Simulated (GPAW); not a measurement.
# Work function of tetragonal SnO monolayer at several levels, part 3 of 4

Aim: the work function of both faces of tetragonal SnO monolayer, and its spread over functionals and bases. Where a layer proves gapped, the work function hangs on where the smearing puts the Fermi level, and the band edges take its place.

GPAW 26.7.0; GPAW, PAW setups; layer in a repeated cell with vacuum, relaxation of atoms and in-plane cell (the session's first sound run).

So far, upper work function (eV): step 3 (the slab's potential, PBE, GPAW) 4.33; step 4 (self-consistent run: xc = "vdW-DF2", GPAW, PAW setups, GPAW) 4.67; step 5 (self-consistent run: xc = "RPBE") 4.21; step 6 (self-consistent run: xc = "LDA") 4.56; step 7 (OptPBE vdW: xc = "optPBE-vdW", GPAW, PAW setups, GPAW) 4.44.

## 8. Self-consistent run: xc = "revPBE"

Level of this step: GPAW, PAW setups; slab in vacuum (GPAW).

The same geometry under revPBE, to see how far the functional moves the levels against the vacuum.

run.py reads:

```python
import json
import numpy as np
from ase import Atoms
from gpaw import GPAW, PW

slab = Atoms(
    ['Sn', 'O', 'O', 'Sn'],
    positions=[
        [1.88622, -0.00000, 9.00000],
        [0.00000, 0.00000, 10.19631],
        [1.88622, 1.88622, 10.19631],
        [0.00000, 1.88622, 11.39260]],
    cell=[[3.77244, 0.0, 0.0], [0.0, 3.77244, 0.0], [0.0, 0.0, 20.3926]],
    pbc=[True, True, False])

slab.calc = GPAW(mode=PW(500), xc='revPBE', kpts={'size': (7, 7, 1), 'gamma': True},
                 occupations={'name': 'fermi-dirac', 'width': 0.05}, nbands='200%',
                 convergence={'density': 1e-05}, maxiter=200,
                 poissonsolver={'dipolelayer': 'xy'},
                 symmetry={'tolerance': 1e-3}, txt='slab.txt')
result = {}
energy = slab.get_potential_energy()
fermi = slab.calc.get_fermi_level()
v = slab.calc.get_electrostatic_potential().mean((0, 1)) - fermi
n = slab.calc.get_pseudo_density().mean((0, 1))
L = slab.cell[2, 2]
z = np.arange(len(v)) * L / len(v)
low, high = slab.positions[:, 2].min(), slab.positions[:, 2].max()
below, above = np.interp([low - 6.8, high + 6.8], z, v)
slopes = [np.interp(x, z, np.gradient(v, z)) for x in (low - 6.8, high + 6.8)]
eps = np.array([[slab.calc.get_eigenvalues(k, s) for k in range(len(slab.calc.get_ibz_k_points()))]
                for s in range(slab.calc.get_number_of_spins())]) - fermi
top, bottom = eps[eps < 0].max(), eps[eps > 0].min()
dipole = slab.get_dipole_moment()[2]
print(f'energy {energy:.4f} eV, Fermi level {fermi:.4f} eV, dipole {dipole:.5f} e A')
print(f'potential 6.8 A off the faces, from the Fermi level: lower {below:.4f} eV, upper {above:.4f} eV')
print(f'slope of the potential there: lower {slopes[0]:.5f}, upper {slopes[1]:.5f} eV/A')
print(f'nearest levels on the mesh: {top:.4f} and {bottom:.4f} eV')
print('magnetic moment', round(slab.get_magnetic_moment(), 3))
result.update(energy=energy, fermi=fermi, dipole=dipole, below=below, above=above, slopes=slopes, edges=[top, bottom],
              z=z.tolist(), v=v.tolist(), n=n.tolist(), positions=slab.positions.tolist(),
              forces=slab.get_forces(apply_constraint=False).tolist(), moments=slab.get_magnetic_moments().tolist())
json.dump(result, open('result.json', 'w'))
```

Started as:

```bash
$ OMP_NUM_THREADS=1 OPENBLAS_NUM_THREADS=1 python run.py
```

What it wrote:

```text
energy -21.4319 eV, Fermi level -1.5316 eV, dipole 0.00014 e A
potential 6.8 A off the faces, from the Fermi level: lower 4.2208 eV, upper 4.2194 eV
slope of the potential there: lower -0.00067, upper 0.00067 eV/A
nearest levels on the mesh: -1.1957 and 1.9469 eV
magnetic moment 0.0
```

The job ended after 51 s (1 thread of Arm Neoverse V1, shared host; peak memory 0.26 GiB).

This step gave:

* levels nearest the Fermi level on the mesh: -1.196, 1.947 eV from the Fermi level
* upper work function: 4.219 eV
* lower work function: 4.221 eV
* upper ionisation energy: 5.415 eV

Electrostatic potential energy of an electron (without an applied field's), less the Fermi level, planar mean against z:

```
z (Å)  electrostatic potential energy of an electron (without an applied field's), less the Fermi level, planar mean (eV)
  0.0                                                                                                                4.22
  0.5                                                                                                                4.22
  1.0                                                                                                                4.22
  1.5                                                                                                                4.22
  2.0                                                                                                                4.22
  2.5                                                                                                                4.22
  3.0                                                                                                                4.22
  3.5                                                                                                                4.22
  4.0                                                                                                                4.22
  4.5                                                                                                                4.22
  5.0                                                                                                                4.22
  5.5                                                                                                                4.21
  6.0                                                                                                                4.20
  6.5                                                                                                                4.14
  7.0                                                                                                                3.95
  7.5                                                                                                                3.26
  8.0                                                                                                               0.961
  8.5                                                                                                               -5.78
  9.0                                                                                                               -12.9
  9.5                                                                                                               -6.72
 10.0                                                                                                               -9.87
 10.5                                                                                                               -7.36
 11.0                                                                                                               -8.35
 11.5                                                                                                               -12.5
 12.0                                                                                                               -3.81
 12.5                                                                                                                1.70
 13.0                                                                                                                3.49
 13.5                                                                                                                4.01
 14.0                                                                                                                4.16
 14.5                                                                                                                4.20
 15.0                                                                                                                4.21
 15.5                                                                                                                4.22
 16.0                                                                                                                4.22
 16.5                                                                                                                4.22
 17.0                                                                                                                4.22
 17.5                                                                                                                4.22
 18.0                                                                                                                4.22
 18.5                                                                                                                4.22
 19.0                                                                                                                4.22
 19.5                                                                                                                4.22
 20.0                                                                                                                4.22
```

The highest filled level lies 1.20 eV under the Fermi level, so the ionisation energy from the upper face is 4.219 + 1.20 = 5.415 eV, against 5.502 eV in the base run.

## 9. Real-space grid: mode = "fd"

A real-space grid is a second complete basis, so it checks the plane-wave result.

run.py, as its differences from that of step 8:

```diff
@@ -3,3 +3,3 @@
 from ase import Atoms
-from gpaw import GPAW, PW
+from gpaw import GPAW
 
@@ -15,3 +15,3 @@
 
-slab.calc = GPAW(mode=PW(500), xc='revPBE', kpts={'size': (7, 7, 1), 'gamma': True},
+slab.calc = GPAW(mode='fd', h=0.18, xc='PBE', kpts={'size': (7, 7, 1), 'gamma': True},
                  occupations={'name': 'fermi-dirac', 'width': 0.05}, nbands='200%',
```

What it wrote:

```text
energy -23.7493 eV, Fermi level -4.0076 eV, dipole 0.00011 e A
potential 6.8 A off the faces, from the Fermi level: lower 4.0084 eV, upper 4.0069 eV
slope of the potential there: lower -0.00000, upper 0.00000 eV/A
nearest levels on the mesh: -1.4894 and 1.6067 eV
magnetic moment 0.0
```

Elapsed: 3.1 min, on 1 thread; peak memory 0.69 GiB.

Numbers from this step:

- dipole along the normal: 1.12e-4 e·Å
- levels nearest the Fermi level on the mesh: -1.489, 1.607 eV from the Fermi level
- upper work function: 4.007 eV
- lower work function: 4.008 eV
- upper ionisation energy: 5.496 eV

The electrostatic potential energy of an electron (without an applied field's), less the Fermi level, planar mean by z:

z (Å), electrostatic potential energy of an electron (without an applied field's), less the Fermi level, planar mean (eV) and a bar from the least value:
```
      0.0        4.0 ##############################
      0.5        4.0 ##############################
      1.0        4.0 ##############################
      1.5        4.0 ##############################
      2.0        4.0 ##############################
      2.5        4.0 ##############################
      3.0        4.0 ##############################
      3.5        4.0 ##############################
      4.0        4.0 ##############################
      4.5        4.0 ##############################
      5.0        4.0 ##############################
      5.5        4.0 ##############################
      6.0        4.0 ##############################
      6.5        3.9 ##############################
      7.0        3.7 ##############################
      7.5        3.1 ############################
      8.0        0.8 ########################
      8.5       -6.0 #############
      9.0      -13.1 
      9.5       -6.9 ###########
     10.0      -10.0 #####
     10.5       -7.6 ##########
     11.0       -8.5 ########
     11.5      -12.7 #
     12.0       -4.0 ################
     12.5        1.5 ##########################
     13.0        3.3 #############################
     13.5        3.8 ##############################
     14.0        4.0 ##############################
     14.5        4.0 ##############################
     15.0        4.0 ##############################
     15.5        4.0 ##############################
     16.0        4.0 ##############################
     16.5        4.0 ##############################
     17.0        4.0 ##############################
     17.5        4.0 ##############################
     18.0        4.0 ##############################
     18.5        4.0 ##############################
     19.0        4.0 ##############################
     19.5        4.0 ##############################
     20.0        4.0 ##############################
```

The highest filled level lies 1.49 eV under the Fermi level, so the ionisation energy from the upper face is 4.007 + 1.49 = 5.496 eV, against 5.502 eV in the base run.

## 10. Atomic orbitals: mode = "lcao"

Atom-centred orbitals end a few angstrom from the surface, which tests how much the density's tail matters.

run.py, as its differences from that of step 9:

```diff
@@ -15,4 +15,4 @@
 
-slab.calc = GPAW(mode='fd', h=0.18, xc='PBE', kpts={'size': (7, 7, 1), 'gamma': True},
-                 occupations={'name': 'fermi-dirac', 'width': 0.05}, nbands='200%',
+slab.calc = GPAW(mode='lcao', basis='dzp', h=0.18, xc='PBE', kpts={'size': (7, 7, 1), 'gamma': True},
+                 occupations={'name': 'fermi-dirac', 'width': 0.05}, nbands='120%',
                  convergence={'density': 1e-05}, maxiter=200,
```

What it wrote:

```text
energy -21.4946 eV, Fermi level -3.9994 eV, dipole 0.00011 e A
potential 6.8 A off the faces, from the Fermi level: lower 4.0001 eV, upper 3.9987 eV
slope of the potential there: lower -0.00000, upper -0.00000 eV/A
nearest levels on the mesh: -1.2900 and 1.8021 eV
magnetic moment 0.0
```

It took 28 s on 1 thread; peak memory 0.29 GiB.

Numbers from this step:

* dipole along the normal: 1.13e-4 e·Å
* levels nearest the Fermi level on the mesh: -1.290, 1.802 eV from the Fermi level
* upper work function: 3.999 eV
* lower work function: 4.000 eV
* upper ionisation energy: 5.289 eV

(Continued in part 4 of 4.)

[Logs are printed without paths, hosts, clocks, repeated set-up lines and the standing remarks that a program may print on its own settings, such as how far it seeks lower states.]

[Hosts, paths, dates, database ids (printed as entryN), source tags and the programs' standing remarks are cut or masked in the printed files.]
